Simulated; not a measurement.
# The perfect Ni wire of staggered 4-rings about a central row, part 2 of 4

Wanted: the relaxed geometry and the bands of the Ni wire of staggered 4-rings about a central row.

DFT PBE, plane waves, PAW; relaxation of a wire's period (the session's first sound run).

So far, absolute moment (μB): step 2 (relaxing the period) 8.60.

## (3) The perfect wire

This step: DFT PBE, plane waves, PAW; channels and complex bands of a perfect wire.

At the relaxed period the Bloch states of the perfect wire are found at each energy: those that move forward count the open channels, and those that decay describe how a disturbance dies away inside the wire itself. An energy step of 0.035 eV is under the 0.039 eV that the program asks for its thermal average at 300 K.

input.yaml reads:

```yaml
crystal:
  lattice:
    - [10.982, 0.0, 0.0]
    - [0.0, 10.982, 0.0]
    - [0.0, 0.0, 4.3828531286]
  atoms:
    - { symbol: Ni, position: [0.317095731, 0.49997936, 0.0], spin: 0.76 }
    - { symbol: Ni, position: [0.49997936, 0.682862989, 0.0], spin: 0.76 }
    - { symbol: Ni, position: [0.49997936, 0.317095731, 0.0], spin: 0.76 }
    - { symbol: Ni, position: [0.682862989, 0.49997936, 0.0], spin: 0.76 }
    - { symbol: Ni, position: [0.49997936, 0.49997936, 0.250049962], spin: 0.85 }
    - { symbol: Ni, position: [0.370638289, 0.629320431, 0.5], spin: 0.76 }
    - { symbol: Ni, position: [0.370638289, 0.370638289, 0.5], spin: 0.76 }
    - { symbol: Ni, position: [0.629320431, 0.629320431, 0.5], spin: 0.76 }
    - { symbol: Ni, position: [0.629320431, 0.370638289, 0.5], spin: 0.76 }
    - { symbol: Ni, position: [0.49997936, 0.49997936, 0.749950038], spin: 0.85 }
magnetization:
  spin_polarized: true
kpoints:
  mp_grid: { grid: [1, 1, 19] }
  band_path: { path: ["Γ", Z], npoints: 50 }
scf:
  occupations: { method: fermi_dirac, width: 0.05 }
hamiltonian:
  xc: pbe
output:
  transmission:
    e_range: [-2, 2]
    de: 0.035
    kmesh: [1, 1]
    reduced_basis: true
    leads: [[0, 0]]
  dos: { e_range: [-5, 4] }
  write_potential: true
  write_density: true
  volumetric_format: npy
  elf: true
```

On the command line:

```sh
> dft run input.yaml --threads 8 --pin off --max-ram 16384MiB --backend cpu --events-out ev --progress --plain --runs-dir out
```

Numbers of over 12 decimals in the logs are rounded to 6 here.

Output:

```text
[...]
Crystal: 10 atoms, lattice volume = 528.591 Å³
Basis set: ecut = 420 eV, 10343 PW (Γ)
Bands: 113, of which v1, the nominal top of the filled ones, is band 90 counted from 1 (89 counted from 0)
Symmetry: 16 space group operations
[...]
k-points: 10 of 19
[...]
Starting moments: Σ|m| = 7.78 μB on 10 of 10 sites
[...]
SCF iter   1: F=—  HF=-58371.056175 eV  |F-HF|=—  |Δ(HF+E_count)|=         —  Δρ=3.01e-2 (↑3.01e-2 ↓2.44e-2)  dr2=2.35e1  dr2_m=1.03e0  M=8.250 μB ∫|m|=8.837 μB  β_m=0.30  ethr=3.10e-3  ⟨swp⟩=8.4  Hψ=11014  notcnv=0  defer=44
[...]
SCF iter  16: F=-58383.711113 eV  HF=-58383.711113 eV  |F-HF|=5.30e-9  |Δ(HF+E_count)|=   2.66e-9  Δρ=9.89e-7 (↑1.91e-7 ↓9.89e-7)  dr2=5.90e-9  dr2_m=9.36e-10  M=7.329 μB ∫|m|=8.588 μB  ethr=3.34e-11  ⟨swp⟩=11.3  Hψ=8598  notcnv=0
SCF 1 converged in 16 iterations: F = -58383.711113 eV  dr2 = 5.90e-9
[...]
transmission: 12 of 72 steps passed
transmission: 18 of 72 steps passed
[...]
transmission: 72 of 72 steps passed
WARN: The output density's exchange-correlation potential varies sharply where the density is thin. Do not read a vacuum level from v_tot or v_xc, or from such a field of the output density. On a cell that repeats whose density bears no net charge and no dipole along the vacuum's axis use v_es (v_loc + v_h of the components); under efield.dipole_correction with no amplitude use v_es + v_field, which holds any externa [...]
NSCF: frozen V_eff on 51 k-points
SCF converged after 16 iterations
Magnetization: 7.3287 μB (93.6644 up, 86.3356 down)
Absolute magnetization: 8.5950 μB (∫|ρ↑−ρ↓|, with the PAW one-centre terms)
[...]
Per-site moments (μB) at R_I (Å): [(0.757289, 0.943792), (0.757289, 0.943792), (0.757289, 0.943792), (0.757289, 0.943792), (0.851336, 0.903783), (0.758345, 0.943833), (0.758345, 0.943833), (0.758345, 0.943833), (0.758345, 0.943833), (0.851336, 0.903783)]
Free energy (F): -58383.711113 eV
[...]
Internal energy: -58383.557291 eV  (E = F + TS)
E sigma→0 (E₀):  -58383.634202 eV
Entropy (-TS):   -0.153822 eV (-15.382 meV/atom)
Fermi energy:    0.563039 eV
[...]
--- Band table (eV; the first three rows and the last of 20) ---
  k-point 0 ↑: bands = [... 86 lower, -0.2806, -0.2806, -0.2326, -0.1854, -0.1836, -0.1176, 0.0934, 0.8509, ... 19 higher]
  k-point 1 ↑: bands = [... 86 lower, -0.2701, -0.2701, -0.2346, -0.1881, -0.1865, -0.1338, 0.0796, 0.8699, ... 19 higher]
  k-point 2 ↑: bands = [... 86 lower, -0.2479, -0.2479, -0.2408, -0.1954, -0.1944, -0.1806, 0.0390, 0.9280, ... 19 higher]
  k-point 9 ↓: bands = [... 86 lower, 0.4547, 0.4547, 0.5742, 0.5742, 0.6832, 0.6881, 0.9019, 0.9019, ... 19 higher]
--- Transmission ---
  basis      : 1049 plane waves across, 6 finite elements along
  points     : 1, standing for a mesh of 1 x 1
  filling    : by the input's occupations and mesh, since the crystals that have channels conduct as metals do. If one of these is a semiconductor, that mesh has misplaced its level
  energies   : 115 from -2.000000 to 1.990000 eV about the Fermi level, 0.035000 eV apart; the leads are filled to 0.000000 eV, and channels, transmission and decay are at -0.005000 eV
  crystal 0  : Ni10, at the sites [0, 0], period 4.3829 Å: whole cells are its period
    offset         : up to 0.0000 Å between an atom of the period and one for which it stands
    filled         : 8.6 meV under the level at which it is neutral
    channels       : 3.000000e0 up, 7.000000e0 down
    conductance    : 2.8876e14 S/m² at 300 K; may be off by some 0.1 % by where its bands' edges are placed, 1.6 % from the distance to neutral
```

It took 4.9 min on 8 threads of AMD EPYC 9R45, shared host; peak memory 4.3 GiB; 27 min of CPU time.

In the SCF lines HF is the Harris–Foulkes energy and dr2 the Hartree energy of the density residual, in eV; the loop may stop once dr2 is under the threshold and the program's other checks hold. Hψ counts applications of the Hamiltonian.

This step gave:

- energy at zero smearing: -58383.6342 eV
- channels at the energy nearest the Fermi level, spin up: 3
- channels at the energy nearest the Fermi level, spin down: 7
- conductance of the lead as this run defines it: 4.495 G₀
- band gap: 0 eV

Table of open channels of the lead by energy, zero at the Fermi level:

```
energy (eV)  spin up  spin down
     -2.000        9          4
     -1.895        7          4
     -1.790        3          2
     -1.685        9          3
     -1.615        5          3
     -1.510        7          5
     -1.405        5          3
     -1.300        5          4
     -1.195        6          9
     -1.090       10          7
     -0.985       12          7
     -0.915        8          5
     -0.810       10          7
     -0.705        5          7
     -0.600        4          6
     -0.495        4          9
     -0.390        3         16
     -0.285        3          7
     -0.215        3          5
     -0.110        3          7
     -0.005        3          7
      0.100        3          5
      0.205        3          4
      0.310        4          4
      0.415        5          2
      0.485        6          3
      0.590        6          4
      0.695        6          5
      0.800        6          5
      0.905        6          6
      1.010        6          6
      1.115        6          6
      1.185        6          6
      1.290        6          6
      1.395        6          6
      1.500        6          6
      1.605        6          6
      1.710        6          6
      1.815        6          6
      1.885        6          6
```

Spin up; the slowest values at each energy, most degenerate partners merged, listed up to 1.5 1/Å. Table of Im kz of the slowest decaying states by energy, zero at the Fermi level:

```
energy (eV)  decay 1 (Å⁻¹)  decay 2 (Å⁻¹)  decay 3 (Å⁻¹)  decay 4 (Å⁻¹)
    -2.0000          0.174          0.250          0.446          0.540
    -1.7550          0.141          0.144          0.276          0.333
    -1.5100          0.195          0.269          0.274          0.321
    -1.2650         0.0300         0.0526         0.0701          0.226
    -0.9850         0.0668          0.119          0.175          0.179
    -0.7400          0.113          0.130          0.164          0.343
    -0.4950          0.245          0.438          0.464          0.490
    -0.2500          0.289          0.359          0.439          0.482
    -0.0050          0.311          0.355          0.371          0.403
     0.2400          0.120          0.192          0.243          0.478
     0.4850          0.534          0.546          0.588          0.635
     0.7650          0.555          0.582          0.595          0.616
     1.0100          0.526          0.595          0.613          0.634
     1.2550          0.493          0.569          0.638          0.669
     1.5000          0.455          0.536          0.657          0.702
     1.7450          0.410          0.495          0.671          0.732
```

Spin down; the slowest values at each energy, most degenerate partners merged, listed up to 1.5 1/Å. Im kz of the slowest decaying states against energy, zero at the Fermi level:

```
energy (eV)  decay 1 (Å⁻¹)  decay 2 (Å⁻¹)  decay 3 (Å⁻¹)  decay 4 (Å⁻¹)
    -2.0000          0.491          0.521          0.525          0.557
    -1.7550          0.189          0.439          0.501          0.520
    -1.5100          0.363          0.387          0.389          0.404
    -1.2650          0.154          0.188          0.406          0.427
    -0.9850         0.0904          0.102          0.293          0.309
    -0.7400          0.164          0.178          0.316          0.335
    -0.4950         0.0279         0.0971          0.105          0.256
    -0.2500         0.0900          0.136          0.144          0.194
    -0.0050          0.211          0.241          0.263          0.270
     0.2400          0.190          0.198          0.208          0.209
     0.4850          0.139          0.146          0.199          0.329
     0.7650          0.179          0.329          0.418          0.558
     1.0100          0.414          0.477          0.515          0.572
     1.2550          0.473          0.483          0.526          0.543
     1.5000          0.451          0.517          0.517          0.568
     1.7450          0.413          0.487          0.551          0.607
```

Spin density in the ca plane at fractional y = 0.500, with atoms of Ni within 0.2 Å of it.

Ten even steps from '_' (0.0 e/Å³) to '@' (2.1 e/Å³), each cell a mean:
```
____________________________
____________________________
____________________________
____________________________
____________________________
____________________________
==..______________________::
@@--____________________..++
--..______________________..
____________________________
______....__________....____
____--@@##..______--@@##..__
____::++==..______::++==..__
____________________________
____________________________
**::______________________--
%%--______________________++
..________________________..
____________________________
____________________________
____________________________
____________________________
____________________________
____________________________
```
Columns run along c (4.4 Å), rows up along a (11.0 Å). Atoms in or near the plane, at fractional coordinates: Ni at (0.00, 0.32), Ni at (0.00, 0.68), Ni at (0.25, 0.50), Ni at (0.75, 0.50).

Valence density in the ca plane at fractional y = 0.500, with atoms of Ni within 0.2 Å of it. It is the smooth field of the valence electrons, not physical close to the nuclei.

Ten steps, logarithmic in the rise over the least value, from '_' (0 e/Å³) to '@' (41 e/Å³), each cell a mean:
```
____________________________
____________________________
____________________________
____________________________
____________________________
::..____________________....
##**::..______________..==**
@@%%==..______________::++%%
**++::....__________....--++
::..........................
..::==++++--....::==++++--..
..--##@@@@++::..--##@@@@++::
..--**%%%%++::..--**%%%%++::
....::----::......::----::..
--::....................::--
%%##--..____________....==##
@@##--..______________..++%%
++==..________________..::==
____________________________
____________________________
____________________________
____________________________
____________________________
____________________________
```
Columns run along c (4.4 Å), rows up along a (11.0 Å). Atoms in or near the plane, at fractional coordinates: Ni at (0.00, 0.32), Ni at (0.00, 0.68), Ni at (0.25, 0.50), Ni at (0.75, 0.50).

Electrostatic potential energy in the ca plane at fractional y = 0.500, with atoms of Ni within 0.2 Å of it. With pseudopotentials it is smooth inside the atoms' cores, unlike the true potential.

Values in eV, 24 rows by 14 columns, each cell a mean:
```
  5   5   5   5   5   5   5   5   5   5   5   5   5   5
  5   5   5   5   5   5   5   5   5   5   5   5   5   5
  4   4   4   5   5   5   5   5   5   5   5   4   4   4
  3   4   4   4   5   5   5   5   5   5   4   4   4   3
  1   1   2   4   4   5   5   5   5   5   4   3   2   1
-16 -10  -2   2   4   5   5   5   5   4   3   1  -5 -13
-57 -45 -19  -2   3   4   4   4   4   4   2  -6 -30 -51
-68 -60 -29  -5   2   3   3   3   3   3   1 -11 -43 -65
-49 -37 -14  -2   2   2   2   2   2   2   1  -4 -23 -42
 -9  -7  -4  -4  -3  -1   1   1   0  -2  -4  -4  -5  -8
 -3 -10 -29 -41 -39 -21  -6  -2  -9 -29 -41 -39 -21  -6
 -6 -25 -57 -68 -67 -46 -17  -6 -25 -57 -68 -67 -46 -17
 -5 -20 -49 -62 -60 -38 -12  -5 -20 -49 -62 -60 -38 -12
 -2  -5 -14 -21 -19  -9  -2   0  -3 -13 -21 -20 -10  -3
-24 -16  -6  -1   1   1   2   2   2   1   0  -2  -9 -20
-62 -51 -23  -3   2   3   3   3   3   3   1  -7 -35 -57
-68 -58 -28  -4   2   4   4   4   4   3   1 -10 -41 -64
-39 -29 -10   0   3   4   5   5   5   4   2  -2 -17 -34
 -4  -2   1   3   4   5   5   5   5   5   4   2   0  -3
  2   3   3   4   4   5   5   5   5   5   4   4   3   2
  4   4   4   4   5   5   5   5   5   5   5   4   4   4
  4   4   5   5   5   5   5   5   5   5   5   5   4   4
  5   5   5   5   5   5   5   5   5   5   5   5   5   5
  5   5   5   5   5   5   5   5   5   5   5   5   5   5
```
Columns run along c (4.4 Å; values clipped at the 3rd and 97th percentile), rows up along a (11.0 Å). Atoms in or near the plane, at fractional coordinates: Ni at (0.00, 0.32), Ni at (0.00, 0.68), Ni at (0.25, 0.50), Ni at (0.75, 0.50).

By hand: the program gives 2.8876 × 10^14 S/m² over the cell's cross-section of 120.60 Å² = 1.206 × 10^-18 m², so one cell conducts 3.483 × 10^-4 S. Divided by G0 = 2e²/h = 7.748 × 10^-5 S this is 4.49 G0, a resistance of 2.87 kΩ.

At the computed energy nearest the Fermi level there are 3 spin-up and 7 spin-down channels, and the thermal average gives 4.49 G₀.

## (4) Levels at the same atoms, level LDA, cutoff 420 eV

This step: DFT LDA, plane waves, PAW; bands of a perfect wire at the PBE geometry.

The atoms stay at the PBE geometry and the functional changes. At fixed atoms LDA and the gradient-corrected functionals usually give like bands; this run checks that. Against the first PBE run of this kind, the mesh along the wire has 14 points against 19.

input.yaml: that of step 3 with these lines changed.

```diff
@@ -19,3 +19,3 @@
 kpoints:
-  mp_grid: { grid: [1, 1, 19] }
+  mp_grid: { grid: [1, 1, 14] }
   band_path: { path: ["Γ", Z], npoints: 50 }
@@ -24,14 +24,2 @@
 hamiltonian:
-  xc: pbe
-output:
-  transmission:
-    e_range: [-2, 2]
-    de: 0.035
-    kmesh: [1, 1]
-    reduced_basis: true
-    leads: [[0, 0]]
-  dos: { e_range: [-5, 4] }
-  write_potential: true
-  write_density: true
-  volumetric_format: npy
-  elf: true
+  xc: lda
```

Output:

```text
[...]
Crystal: 10 atoms, lattice volume = 528.591 Å³
Basis set: ecut = 420 eV, 10343 PW (Γ)
Bands: 113, of which v1, the nominal top of the filled ones, is band 90 counted from 1 (89 counted from 0)
Symmetry: 16 space group operations
[...]
k-points: 8 of 14
[...]
Starting moments: Σ|m| = 7.78 μB on 10 of 10 sites
[...]
SCF iter   1: F=—  HF=-57704.414440 eV  |F-HF|=—  |Δ(HF+E_count)|=         —  Δρ=2.58e-2 (↑2.58e-2 ↓2.55e-2)  dr2=2.26e1  dr2_m=9.67e-1  M=8.222 μB ∫|m|=8.756 μB  β_m=0.30  ethr=3.10e-3  ⟨swp⟩=8.6  Hψ=8953  notcnv=0  defer=30
[...]
SCF iter  21: F=-57716.750205 eV  HF=-57716.750205 eV  |F-HF|=4.73e-10  |Δ(HF+E_count)|=  3.64e-11  Δρ=2.78e-7 (↑2.89e-8 ↓2.78e-7)  dr2=4.70e-10  dr2_m=8.26e-11  M=7.238 μB ∫|m|=8.144 μB  ethr=1.00e-12  ⟨swp⟩=1.0  Hψ=3680  notcnv=0
SCF 1 converged in 21 iterations: F = -57716.750205 eV  dr2 = 4.70e-10
[...]
SCF converged after 21 iterations
an eigenvalue changed by more than its tolerance at an iteration that met the thresholds in force, so the SCF went on 5 times, its first undamped step at iteration 16: the last check found none over its tolerance
Magnetization: 7.2379 μB (93.6190 up, 86.3810 down)
Absolute magnetization: 8.1502 μB (∫|ρ↑−ρ↓|, with the PAW one-centre terms)
[...]
Per-site moments (μB) at R_I (Å): [(0.731952, 0.943792), (0.731952, 0.943792), (0.731952, 0.943792), (0.731952, 0.943792), (0.834867, 0.903783), (0.732806, 0.943833), (0.732806, 0.943833), (0.732806, 0.943833), (0.732806, 0.943833), (0.834867, 0.903783)]
Free energy (F): -57716.750205 eV
[...]
Internal energy: -57716.556279 eV  (E = F + TS)
E sigma→0 (E₀):  -57716.653242 eV
Entropy (-TS):   -0.193926 eV (-19.393 meV/atom)
Fermi energy:    0.142434 eV
[...]
--- Band table (eV; the first three rows and the last of 16) ---
  k-point 0 ↑: bands = [... 86 lower, -0.6089, -0.6089, -0.5684, -0.5226, -0.5212, -0.4819, -0.2379, 0.5087, ... 19 higher]
  k-point 1 ↑: bands = [... 86 lower, -0.5926, -0.5926, -0.5722, -0.5281, -0.5271, -0.5105, -0.2636, 0.5438, ... 19 higher]
  k-point 2 ↑: bands = [... 86 lower, -0.5908, -0.5835, -0.5616, -0.5616, -0.5429, -0.5428, -0.3378, 0.6523, ... 19 higher]
  k-point 7 ↓: bands = [... 86 lower, 0.0941, 0.0941, 0.0942, 0.0942, 0.2070, 0.2110, 0.5568, 0.5568, ... 19 higher]
```

It took 22 s on 8 threads; peak memory 4 GiB; 2.5 min of CPU time.

This step gave:

```
energy at zero smearing : -57716.6532 eV
total moment            : 7.238 μB
absolute moment         : 8.150 μB
```

Site moment by atom:

```
atom  site moment (μB)
 Ni1             0.732
 Ni2             0.732
 Ni3             0.732
 Ni4             0.732
 Ni5             0.835
 Ni6             0.733
 Ni7             0.733
 Ni8             0.733
 Ni9             0.733
Ni10             0.835
```

Bands cross the Fermi level, as under PBE at the relaxed period, with an absolute moment of 8.15 μB a cell.

## (5) Another level of theory, level PBEsol, cutoff 420 eV

This step: DFT PBEsol, plane waves, PAW; bands of a perfect wire at the PBE geometry.

The atoms stay at the PBE geometry and the functional changes. At fixed atoms LDA and the gradient-corrected functionals usually give like bands; this run checks that. Against the first PBE run of this kind, the mesh along the wire has 14 points against 19.

input.yaml: that of step 4 with these lines changed.

```diff
@@ -24,2 +24,2 @@
 hamiltonian:
-  xc: lda
+  xc: pbesol
```

Output:

```text
[...]
Crystal: 10 atoms, lattice volume = 528.591 Å³
Basis set: ecut = 420 eV, 10343 PW (Γ)
Bands: 113, of which v1, the nominal top of the filled ones, is band 90 counted from 1 (89 counted from 0)
Symmetry: 16 space group operations
[...]
k-points: 8 of 14
[...]
Starting moments: Σ|m| = 7.78 μB on 10 of 10 sites
[...]
k-point 0 ↑: bands = [... 86 lower, -0.3783, -0.3783, -0.3164, -0.2864, -0.2849, -0.2301, 0.0009, 0.7652, ... 19 higher]
  k-point 1 ↑: bands = [... 86 lower, -0.3595, -0.3595, -0.3203, -0.2912, -0.2900, -0.2592, -0.0246, 0.8001, ... 19 higher]
  k-point 2 ↑: bands = [... 86 lower, -0.3413, -0.3315, -0.3264, -0.3264, -0.3038, -0.3033, -0.0981, 0.9078, ... 19 higher]
  k-point 7 ↓: bands = [... 86 lower, 0.3943, 0.3943, 0.3947, 0.3947, 0.5460, 0.5503, 0.8552, 0.8552, ... 19 higher]
[key lines of the parts left out:]
SCF converged after 15 iterations
Magnetization: 7.2778 μB (93.6389 up, 86.3611 down)
Free energy (F): -58034.128670 eV
Fermi energy:    0.448246 eV
```

Run time: 15 s. Hardware: 8 threads; peak memory 4 GiB.

Bands cross the Fermi level, as under PBE at the relaxed period, with an absolute moment of 8.50 μB a cell.

Between step 4 and this run (PBEsol PBE) the value for the absolute moment moves from 8.15 μB to 8.50 μB (+4 %).

[end of part 2 of 4]

[Logs are printed without paths, hosts, clocks, repeated set-up lines and the standing remarks that a program may print on its own settings, such as how far it seeks lower states.]

[Hosts, paths, dates, database ids (printed as entryN), source tags and the programs' standing remarks are cut or masked in the printed files.]
